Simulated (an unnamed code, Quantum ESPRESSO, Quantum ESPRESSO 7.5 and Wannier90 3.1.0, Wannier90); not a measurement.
**Ballistic channels from Wannier functions: zigzag Zn chain, bond 2.60 Å, width 1.6 Å**

Aim: a Wannier model and the conductance steps that follow from it, for this wire: zigzag Zn chain, bond 2.60 Å, width 1.6 Å.

Method: plane-wave DFT, PBE, PseudoDojo norm-conserving pseudopotentials (cross-check by the unnamed code with PAW datasets), in Quantum ESPRESSO 7.5 and Wannier90 3.1.0.

**1. The starting structure**

The cell holds 2 atoms: 2 Zn. Cell: a = 9.000 Å, b = 8.000 Å, c = 4.099 Å, α = 90.0°, β = 90.0°, γ = 90.0°. Vacuum lies along a and b. The structure's axis is c.

**2. SCF with pw.x**

Contents of scf.in:

```
&control
  prefix = 'scf'
  outdir = './out'
  pseudo_dir = './pseudo'
  calculation = 'scf'
  tprnfor = .true.
/
&system
  ibrav = 0
  nat = 2
  ntyp = 1
  ecutwfc = 76
  ecutrho = 304
  occupations = 'smearing'
  smearing = 'mv'
  degauss = 0.005
/
&electrons
  conv_thr = 1e-07
  mixing_beta = 0.4
  electron_maxstep = 120
  mixing_mode = 'local-TF'
/
ATOMIC_SPECIES
  Zn  65.3800  Zn.dojo-sr-pbe-0.4.1-standard.upf
CELL_PARAMETERS angstrom
  9.00000000000000 0.00000000000000 0.00000000000000
  0.00000000000000 8.00000000000000 0.00000000000000
  0.00000000000000 0.00000000000000 4.09878030638384
ATOMIC_POSITIONS crystal
  Zn  -0.088888888900 0.000000000000 0.000000000000
  Zn  0.088888888900 0.000000000000 0.500000000000
K_POINTS automatic
  1 1 16 0 0 0
```

The run is started by

```console
> OMP_NUM_THREADS=1 mpirun -n 4 pw.x -nk 1 -in scf.in > scf.out
```

Output:

```text
Program PWSCF v.7.5 starts
[citation notice left out]

     Parallel version (MPI & OpenMP), running on       4 processor cores
     Number of MPI processes:                 4
     Threads/MPI process:                     1

     MPI processes distributed on     1 nodes
[...]
Current dimensions of program PWSCF are:
     Max number of different atomic species (ntypx) = 10
     Max number of k-points (npk) =  40000
     Max angular momentum in pseudopotentials (lmaxx) =  4
     Message from routine setup:
     using ibrav=0 with symmetry is DISCOURAGED, use correct ibrav instead

     R & G space division:  proc/nbgrp/npool/nimage =       4
     Subspace diagonalization in iterative solution of the eigenvalue problem:
     a serial algorithm will be used

     Parallelization info
     --------------------
     sticks:   dense  smooth     PW     G-vecs:    dense   smooth      PW
     Min        1555    1555    424                44554    44554    6387
     Max        1556    1556    425                44555    44555    6388
     Sum        6221    6221   1699               178219   178219   25549

     Using Slab Decomposition

     bravais-lattice index     =            0
     lattice parameter (alat)  =      17.0075  a.u.
     unit-cell volume          =    1991.5157 (a.u.)^3
     number of atoms/cell      =            2
     number of atomic types    =            1
     number of electrons       =        40.00
     number of Kohn-Sham states=           24
     kinetic-energy cutoff     =      76.0000  Ry
     charge density cutoff     =     304.0000  Ry
     scf convergence threshold =      1.0E-07
     mixing beta               =       0.4000
     number of iterations used =            8  local-TF  mixing
     Exchange-correlation= PBE
                           (   1   4   3   4   0   0   0)

     celldm(1)=  17.007535  celldm(2)=   0.000000  celldm(3)=   0.000000
     celldm(4)=   0.000000  celldm(5)=   0.000000  celldm(6)=   0.000000

     crystal axes: (cart. coord. in units of alat)
               a(1) = (   1.000000   0.000000   0.000000 )
               a(2) = (   0.000000   0.888889   0.000000 )
               a(3) = (   0.000000   0.000000   0.455420 )

     reciprocal axes: (cart. coord. in units 2 pi/alat)
               b(1) = (  1.000000  0.000000  0.000000 )
               b(2) = (  0.000000  1.125000  0.000000 )
               b(3) = (  0.000000  0.000000  2.195775 )

     PseudoPot. # 1 for Zn read from file:
     ./pseudo/Zn.dojo-sr-pbe-0.4.1-standard.upf
     Pseudo is Norm-conserving + core correction, Zval = 20.0
     Generated using ONCVPSP code by D. R. Hamann
     Using radial grid of 1326 points,  6 beta functions with:
                l(1) =   0
                l(2) =   0
                l(3) =   1
                l(4) =   1
                l(5) =   2
                l(6) =   2

     atomic species   valence    mass     pseudopotential
     Zn               20.00    65.38000     Zn( 1.00)

      8 Sym. Ops., with inversion, found ( 4 have fractional translation)

   Cartesian axes

     site n.     atom                  positions (alat units)
         1        Zn     tau(   1) = (  -0.0888889   0.0000000   0.0000000  )
         2        Zn     tau(   2) = (   0.0888889   0.0000000   0.2277100  )

     number of k points=     9  Marzari-Vanderbilt smearing, width (Ry)=  0.0050
                       cart. coord. in units 2pi/alat
        k(    1) = (   0.0000000   0.0000000   0.0000000), wk =   0.1250000
        k(    2) = (   0.0000000   0.0000000   0.1372359), wk =   0.2500000
        k(    3) = (   0.0000000   0.0000000   0.2744719), wk =   0.2500000
        k(    4) = (   0.0000000   0.0000000   0.4117078), wk =   0.2500000
        k(    5) = (   0.0000000   0.0000000   0.5489438), wk =   0.2500000
        k(    6) = (   0.0000000   0.0000000   0.6861797), wk =   0.2500000
        k(    7) = (   0.0000000   0.0000000   0.8234157), wk =   0.2500000
        k(    8) = (   0.0000000   0.0000000   0.9606516), wk =   0.2500000
        k(    9) = (   0.0000000   0.0000000  -1.0978876), wk =   0.1250000

     Dense  grid:   178219 G-vectors     FFT dimensions: (  96,  90,  48)

     Estimated max dynamical RAM per process >      69.65 MB

     Estimated total dynamical RAM >     278.60 MB

     Initial potential from superposition of free atoms

     starting charge      39.9997, renormalised to      40.0000

     negative rho (up, down):  3.646E-07 0.000E+00
     Starting wfcs are   20 randomized atomic wfcs +    4 random wfcs

     total cpu time spent up to now is        1.2 secs

     per-process dynamical memory:    47.0 Mb

     Self-consistent Calculation

     iteration #  1     ecut=    76.00 Ry     beta= 0.40
     Davidson diagonalization with overlap
     ethr =  1.00E-02,  avg # of iterations =  6.8

     Threshold (ethr) on eigenvalues was too large:
     Diagonalizing with lowered threshold

     Davidson diagonalization with overlap
     ethr =  1.56E-05,  avg # of iterations =  6.7

     negative rho (up, down):  8.401E-06 0.000E+00

     total cpu time spent up to now is        4.6 secs

     total energy              =    -836.01974945 Ry
     estimated scf accuracy    <       0.00720507 Ry

     iteration #  2     ecut=    76.00 Ry     beta= 0.40
[...]
negative rho (up, down):  4.521E-04 0.000E+00

[...]
total energy              =    -836.01873808 Ry
     estimated scf accuracy    <       0.00348367 Ry

     iteration #  3     ecut=    76.00 Ry     beta= 0.40
[...]
negative rho (up, down):  4.353E-05 0.000E+00

[...]
total energy              =    -836.01916824 Ry
     estimated scf accuracy    <       0.00025120 Ry

     iteration #  4     ecut=    76.00 Ry     beta= 0.40
[...]
negative rho (up, down):  2.995E-05 0.000E+00

[...]
total energy              =    -836.01920042 Ry
     estimated scf accuracy    <       0.00008108 Ry

     iteration #  5     ecut=    76.00 Ry     beta= 0.40
[...]
total energy              =    -836.01919686 Ry
     estimated scf accuracy    <       0.00002070 Ry

     iteration #  6     ecut=    76.00 Ry     beta= 0.40
[...]
total energy              =    -836.01920301 Ry
     estimated scf accuracy    <       0.00000388 Ry

     iteration #  7     ecut=    76.00 Ry     beta= 0.40
[...]
total energy              =    -836.01920269 Ry
     estimated scf accuracy    <       0.00000109 Ry

     iteration #  8     ecut=    76.00 Ry     beta= 0.40
[...]
End of self-consistent calculation

          k = 0.0000 0.0000 0.0000 ( 22239 PWs)   bands (ev):

  -127.6749-127.6729 -81.8486 -81.8465 -81.8422 -81.8300 -81.8264 -81.8211
    -8.9444  -8.8499  -8.8234  -8.7059  -8.6332  -8.4818  -8.4342  -8.4075
    -8.3512  -8.2442  -6.7009  -2.5368  -0.8513   0.4535   1.6612   1.8229

          k = 0.0000 0.0000 0.1372 ( 22263 PWs)   bands (ev):

  -127.6748-127.6729 -81.8486 -81.8465 -81.8421 -81.8304 -81.8261 -81.8211
    -8.9463  -8.8475  -8.8134  -8.7078  -8.6359  -8.4793  -8.4341  -8.4071
    -8.3599  -8.2425  -6.6684  -2.5183  -0.8149   0.4838   1.2774   1.8533

          k = 0.0000 0.0000 0.2745 ( 22299 PWs)   bands (ev):

  -127.6748-127.6730 -81.8485 -81.8466 -81.8420 -81.8313 -81.8254 -81.8211
    -8.9489  -8.8411  -8.7865  -8.7129  -8.6436  -8.4721  -8.4336  -8.4063
    -8.3822  -8.2407  -6.5700  -2.4715  -0.7061   0.5370   0.5725   1.9414

          k = 0.0000 0.0000 0.4117 ( 22297 PWs)   bands (ev):

  -127.6747-127.6731 -81.8484 -81.8467 -81.8416 -81.8324 -81.8245 -81.8211
    -8.9479  -8.8332  -8.7488  -8.7194  -8.6553  -8.4619  -8.4325  -8.4118
    -8.4052  -8.2442  -6.4036  -2.4339  -0.5263  -0.1991   0.7096   2.0750

          k = 0.0000 0.0000 0.5489 ( 22295 PWs)   bands (ev):

  -127.6746-127.6732 -81.8483 -81.8468 -81.8412 -81.8336 -81.8238 -81.8211
    -8.9411  -8.8270  -8.7257  -8.7049  -8.6696  -8.4503  -8.4437  -8.4298
    -8.4044  -8.2560  -6.1669  -2.5106  -0.7381  -0.2777   0.8655   2.2068

          k = 0.0000 0.0000 0.6862 ( 22276 PWs)   bands (ev):

  -127.6744-127.6733 -81.8481 -81.8470 -81.8406 -81.8349 -81.8231 -81.8212
    -8.9282  -8.8259  -8.7300  -8.6849  -8.6593  -8.4743  -8.4387  -8.4242
    -8.4043  -8.2765  -5.8588  -2.8443  -0.9102   0.0365   0.9480   2.2254

[...]
the Fermi energy is    -1.6513 ev

!    total energy              =    -836.01920299 Ry
     estimated scf accuracy    <       0.00000009 Ry
     smearing contrib. (-TS)   =       0.00000000 Ry
     internal energy E=F+TS    =    -836.01920299 Ry

     The total energy is F=E-TS. E is the sum of the following terms:
     one-electron contribution =   -1301.58546218 Ry
     hartree contribution      =     639.37432886 Ry
     xc contribution           =     -89.53707657 Ry
     ewald contribution        =     -84.27099310 Ry

     convergence has been achieved in   8 iterations

     Forces acting on atoms (cartesian axes, Ry/au):

     atom    1 type  1   force =    -0.01250923    0.00000000    0.00000000
     atom    2 type  1   force =     0.01250923    0.00000000    0.00000000

     Total force =     0.017691     Total SCF correction =     0.000038

[...]
=------------------------------------------------------------------------------=
   JOB DONE.
=------------------------------------------------------------------------------=
```

Elapsed: 17 s, on 4 MPI ranks of Intel Xeon Platinum 8488C (Sapphire Rapids), shared host; peak memory 0.47 GiB; 65 s of CPU time.

Read from the output:

```
free energy  : -11374.6207 eV
Fermi energy : -1.651 eV
```

The program's own clock; routines nest. Time by routine:

| routine | wall time (s) | calls |
| --- | --- | --- |
| PWSCF | 15.8 | 1 |
| electrons | 14.45 | 1 |
| c_bands | 10.41 | 9 |
| cegterg | 9.96 | 81 |
| h_psi | 8.69 | 321 |
| fftw | 8.21 | 12058 |
| vloc_psi | 7.97 | 321 |
| mix_rho | 2.1 | 9 |
| sum_band | 1.67 | 9 |
| init_run | 1.12 | 1 |
| ffts | 0.94 | 870 |
| fft | 0.67 | 101 |
| hinit0 | 0.58 | 1 |
| wfcinit | 0.44 | 1 |

The run needed 8 iterations to bring the estimated error under 1e-07 Ry; the largest force on any atom, held or free, is 0.32 eV/Å.

**3. Full uniform mesh without symmetry**

Wannier90 needs the states on a whole uniform mesh, listed point by point, without symmetry.

nscf.in is the input of step 2 with these lines changed:

```diff
@@ -1,7 +1,6 @@
 &control
-  prefix = 'scf'
+  prefix = 'nscf'
   outdir = './out'
   pseudo_dir = './pseudo'
-  calculation = 'scf'
-  tprnfor = .true.
+  calculation = 'nscf'
 /
@@ -16,5 +15,8 @@
   degauss = 0.005
+  nosym = .true.
+  noinv = .true.
+  nbnd = 58
 /
 &electrons
-  conv_thr = 1e-07
+  conv_thr = 1e-08
   mixing_beta = 0.4
@@ -22,2 +24,3 @@
   mixing_mode = 'local-TF'
+  diago_full_acc = .true.
 /
@@ -32,3 +35,11 @@
   Zn  0.088888888900 0.000000000000 0.500000000000
-K_POINTS automatic
-  1 1 16 0 0 0
+K_POINTS crystal
+8
+  0.0000000000 0.0000000000 0.0000000000 0.125
+  0.0000000000 0.0000000000 0.1250000000 0.125
+  0.0000000000 0.0000000000 0.2500000000 0.125
+  0.0000000000 0.0000000000 0.3750000000 0.125
+  0.0000000000 0.0000000000 0.5000000000 0.125
+  0.0000000000 0.0000000000 0.6250000000 0.125
+  0.0000000000 0.0000000000 0.7500000000 0.125
+  0.0000000000 0.0000000000 0.8750000000 0.125
```

The run is started by

```console
> cp -r out/scf.save out/nscf.save
> cp out/scf.xml out/nscf.xml
> OMP_NUM_THREADS=1 mpirun -n 4 pw.x -nk 1 -in nscf.in > nscf.out
```

Output:

```text
[banner, memory and clock lines left out]
Program PWSCF v.7.5 starts
[citation notice left out]

[...]
bravais-lattice index     =            0
     lattice parameter (alat)  =      17.0075  a.u.
     unit-cell volume          =    1991.5157 (a.u.)^3
     number of atoms/cell      =            2
     number of atomic types    =            1
     number of electrons       =        40.00
     number of Kohn-Sham states=           58
     kinetic-energy cutoff     =      76.0000  Ry
     charge density cutoff     =     304.0000  Ry
     Exchange-correlation= PBE
                           (   1   4   3   4   0   0   0)

[...]
PseudoPot. # 1 for Zn read from file:
     ./pseudo/Zn.dojo-sr-pbe-0.4.1-standard.upf
     Pseudo is Norm-conserving + core correction, Zval = 20.0
     Generated using ONCVPSP code by D. R. Hamann
     Using radial grid of 1326 points,  6 beta functions with:
                l(1) =   0
                l(2) =   0
                l(3) =   1
                l(4) =   1
                l(5) =   2
                l(6) =   2

     atomic species   valence    mass     pseudopotential
     Zn               20.00    65.38000     Zn( 1.00)

     No symmetry found

[...]
number of k points=     8  Marzari-Vanderbilt smearing, width (Ry)=  0.0050
[...]
Dense  grid:   178219 G-vectors     FFT dimensions: (  96,  90,  45)

     The potential is recalculated from file :
     ./out/nscf.save/charge-density

     Starting wfcs are   20 randomized atomic wfcs +   38 random wfcs

     Band Structure Calculation
     Davidson diagonalization with overlap

     ethr =  2.50E-11,  avg # of iterations = 36.4

     End of band structure calculation

          k = 0.0000 0.0000 0.0000 ( 22239 PWs)   bands (ev):

  -127.6796-127.6776 -81.8525 -81.8505 -81.8462 -81.8339 -81.8304 -81.8251
    -8.9469  -8.8523  -8.8260  -8.7085  -8.6358  -8.4845  -8.4368  -8.4101
    -8.3538  -8.2469  -6.7014  -2.5371  -0.8515   0.4527   1.6608   1.8231
     2.4231   3.3007   3.4254   3.8497   4.2415   4.9993   5.9738   6.5986
     6.9112   6.9891   7.8706   8.2119   8.8702   9.1439   9.2182   9.3344
     9.3650   9.5644   9.7199  10.3403  10.3972  10.8731  11.0592  11.1037
    11.2194  11.8878  11.9201  12.2051  12.5692  12.6069  12.7756  12.8307
    12.8528  13.8165

          k = 0.0000 0.0000 0.2745 ( 22299 PWs)   bands (ev):

  -127.6795-127.6777 -81.8525 -81.8505 -81.8459 -81.8353 -81.8293 -81.8251
    -8.9514  -8.8435  -8.7891  -8.7154  -8.6462  -8.4747  -8.4362  -8.4089
    -8.3849  -8.2434  -6.5705  -2.4718  -0.7063   0.5367   0.5718   1.9415
     2.5003   3.4550   3.5387   3.9886   4.8053   5.3406   5.8648   6.2701
     6.3246   7.0275   7.5930   8.0010   8.4757   8.7733   8.9530   9.1083
     9.3578   9.7745   9.9333  10.3781  10.4000  10.5931  10.7479  10.7737
    11.2599  11.3634  11.3955  11.9420  12.4362  12.4612  13.2644  14.0474
    14.0620  14.1864

[...]
the Fermi energy is    -1.9177 ev
     (compare with:    -1.6513 eV, computed in scf)

[...]
```

The job ended after 25 s (4 MPI ranks; peak memory 0.35 GiB).

Numbers from this step:

| Property | Result |
| --- | --- |
| Fermi energy | -1.918 eV |

The program's own clock; routines nest. Time by routine:

| routine | wall time (s) | calls |
| --- | --- | --- |
| PWSCF | 23.85 | 1 |
| electrons | 23.11 | 1 |
| c_bands | 23.11 | 1 |
| cegterg | 22.07 | 17 |
| h_psi | 14.66 | 316 |
| vloc_psi | 13.44 | 316 |
| fftw | 11.72 | 17648 |
| cdiaghg | 1.07 | 299 |
| init_run | 0.6 | 1 |
| h_psi:calbec | 0.59 | 316 |
| calbec | 0.59 | 316 |
| hinit0 | 0.51 | 1 |
| fft | 0.5 | 11 |
| add_vuspsi | 0.43 | 316 |

**4. Neighbour list from wannier90 -pp, with num_wann = 8**

A first try, with customary settings: the .win file sets projections and windows, and states in the frozen window are kept exactly.

Contents of wan_try.win:

```
num_wann = 8
num_bands = 58
num_iter = 200
num_print_cycles = 20
conv_tol = 1e-8
conv_window = 5
guiding_centres = true
dis_num_iter = 1500
dis_conv_tol = 1e-8
dis_win_min = -12.6513
dis_win_max = 7.3487
dis_froz_max = -0.1513
search_shells = 120
fermi_energy = -1.6513

transport = true
transport_mode = bulk
one_dim_axis = z
dist_cutoff = 16.3
dist_cutoff_mode = one_dim
tran_win_min = -4.0
tran_win_max = 2.0
tran_energy_step = 0.02

bands_plot = true
bands_num_points = 96
begin kpoint_path
G 0.0 0.0 0.0 Z 0.0 0.0 0.5
end kpoint_path

begin projections
Zn:s;p
end projections

begin unit_cell_cart
ang
  9.0000000000 0.0000000000 0.0000000000
  0.0000000000 8.0000000000 0.0000000000
  0.0000000000 0.0000000000 4.0987803064
end unit_cell_cart

begin atoms_frac
  Zn -0.0888888889 0.0000000000 0.0000000000
  Zn 0.0888888889 0.0000000000 0.5000000000
end atoms_frac

mp_grid = 1 1 8
begin kpoints
  0.0 0.0 0.0000000000
  0.0 0.0 0.1250000000
  0.0 0.0 0.2500000000
  0.0 0.0 0.3750000000
  0.0 0.0 0.5000000000
  0.0 0.0 0.6250000000
  0.0 0.0 0.7500000000
  0.0 0.0 0.8750000000
end kpoints
```

The run is started by

```console
> OMP_NUM_THREADS=1 wannier90.x -pp wan_try > wan_try.pp.log
```

**5. Overlaps and projections**

The follow-up step for that run.

Contents of wan_try.p2w.in:

```
&inputpp
  prefix = 'nscf'
  outdir = './out'
  seedname = 'wan_try'
  write_mmn = .true.
  write_amn = .true.
  write_unk = .false.
/
```

The run is started by

```console
> OMP_NUM_THREADS=1 mpirun -n 4 pw2wannier90.x -in wan_try.p2w.in > wan_try.p2w.out
```

Run time: 7.2 s. Hardware: 4 MPI ranks; peak memory 0.32 GiB; 28 s of CPU time.

[end of part 1 of 6]

[Logs are printed without paths, hosts, clocks, repeated set-up lines and the standing remarks that a program may print on its own settings, such as how far it seeks lower states.]

[Hosts, paths, dates, database ids (printed as entryN), source tags and the programs' standing remarks are cut or masked in the printed files.]

[Maps of the electrostatic potential energy from the unnamed code leave out the sawtooth potential of an applied field or a dipole correction, so their vacuum need not be flat; planar profiles and work functions include it.]
